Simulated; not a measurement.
# BaEu3Al16 (Eu on 75 % of the Ba sites, one arrangement): which shell does photoemission see at 21.2 and 150 eV? (PBEsol)

The valence band of BaEu3Al16 (Eu on 75 % of the Ba sites, one arrangement) mixes several shells. Work out by hand which one leads the spectrum's area at each photon energy.

Filled states come from the projected DOS of the program (PBEsol+U, plane waves); cross sections σ and asymmetry parameters β are those of free atoms in a Dirac–Hartree–Slater calculation. A shell's area is states × σ × angular factor, which is 1 − β·P₂(cos θ)/2 for unpolarised light, with θ = 90° from the beam and P₂ = -0.500.

**At 21.2 eV** (states counted from 11.2 eV below the zero; other shells add 0.24 to the products' sum of 27.5):

```
shell  filled states a cell  cross section (Mb an electron)      β  angular factor  product  share by hand (%)  share in the simulated spectrum (%)
Al 3s                 13.56                           0.153   2.00            1.50     3.11                 11                                   11
Al 3p                 34.53                          0.0697  -0.25            0.94     2.25                  8                                    8
Eu 5d                  5.21                            2.63   0.67            1.17       16                 58                                   58
Eu 4f                 20.92                           0.206   1.53            1.38     5.95                 22                                   22
```

**At 150 eV** (states counted from 29.2 eV below the zero; other shells add 0.85 to the products' sum of 16.6):

```
shell  filled states a cell  cross section (Mb an electron)      β  angular factor  product  share by hand (%)  share in the simulated spectrum (%)
Al 3s                 13.70                           0.028   2.00            1.50    0.575                  3                                    3
Al 3p                 35.54                          0.0183   1.59            1.40    0.909                  5                                    5
Eu 5d                  5.26                         0.00403  -0.46            0.88   0.0188                  0                                    0
Eu 4f                 20.92                           0.615   0.44            1.11     14.3                 86                                   86
```

Eu 5d leads at 21.2 eV and Eu 4f at 150 eV. Between the two energies σ of Eu 5d changes by a factor 0.0015 and that of Eu 4f by 3.0, so their ratio moves 1950-fold in favour of the second. The simulated spectrum uses the same rule on the energy-resolved DOS, so the two share columns agree within a few points.

Only crystals where the two columns agree within 4 points and the lead is clear are worked in this form. Free-atom cross sections ignore the solid's final states, no escape depth or background enters, and the count of states a shell hangs on the projection.

Run times and hardware (PBEsol+U, spin-polarised, BaEu3Al16, 20 atoms, k-mesh 6×6×6, cutoff 420 eV), all on 8 threads of AMD EPYC 7B13 (Zen 3), shared host:

| run | wall time |
| --- | --- |
| relaxation of atoms | 3.1 min |
| SCF, states at listed k-points, fields at the nuclei and DOS | 2 min |

[Logs are printed without paths, hosts, clocks, repeated set-up lines and the standing remarks that a program may print on its own settings, such as how far it seeks lower states.]
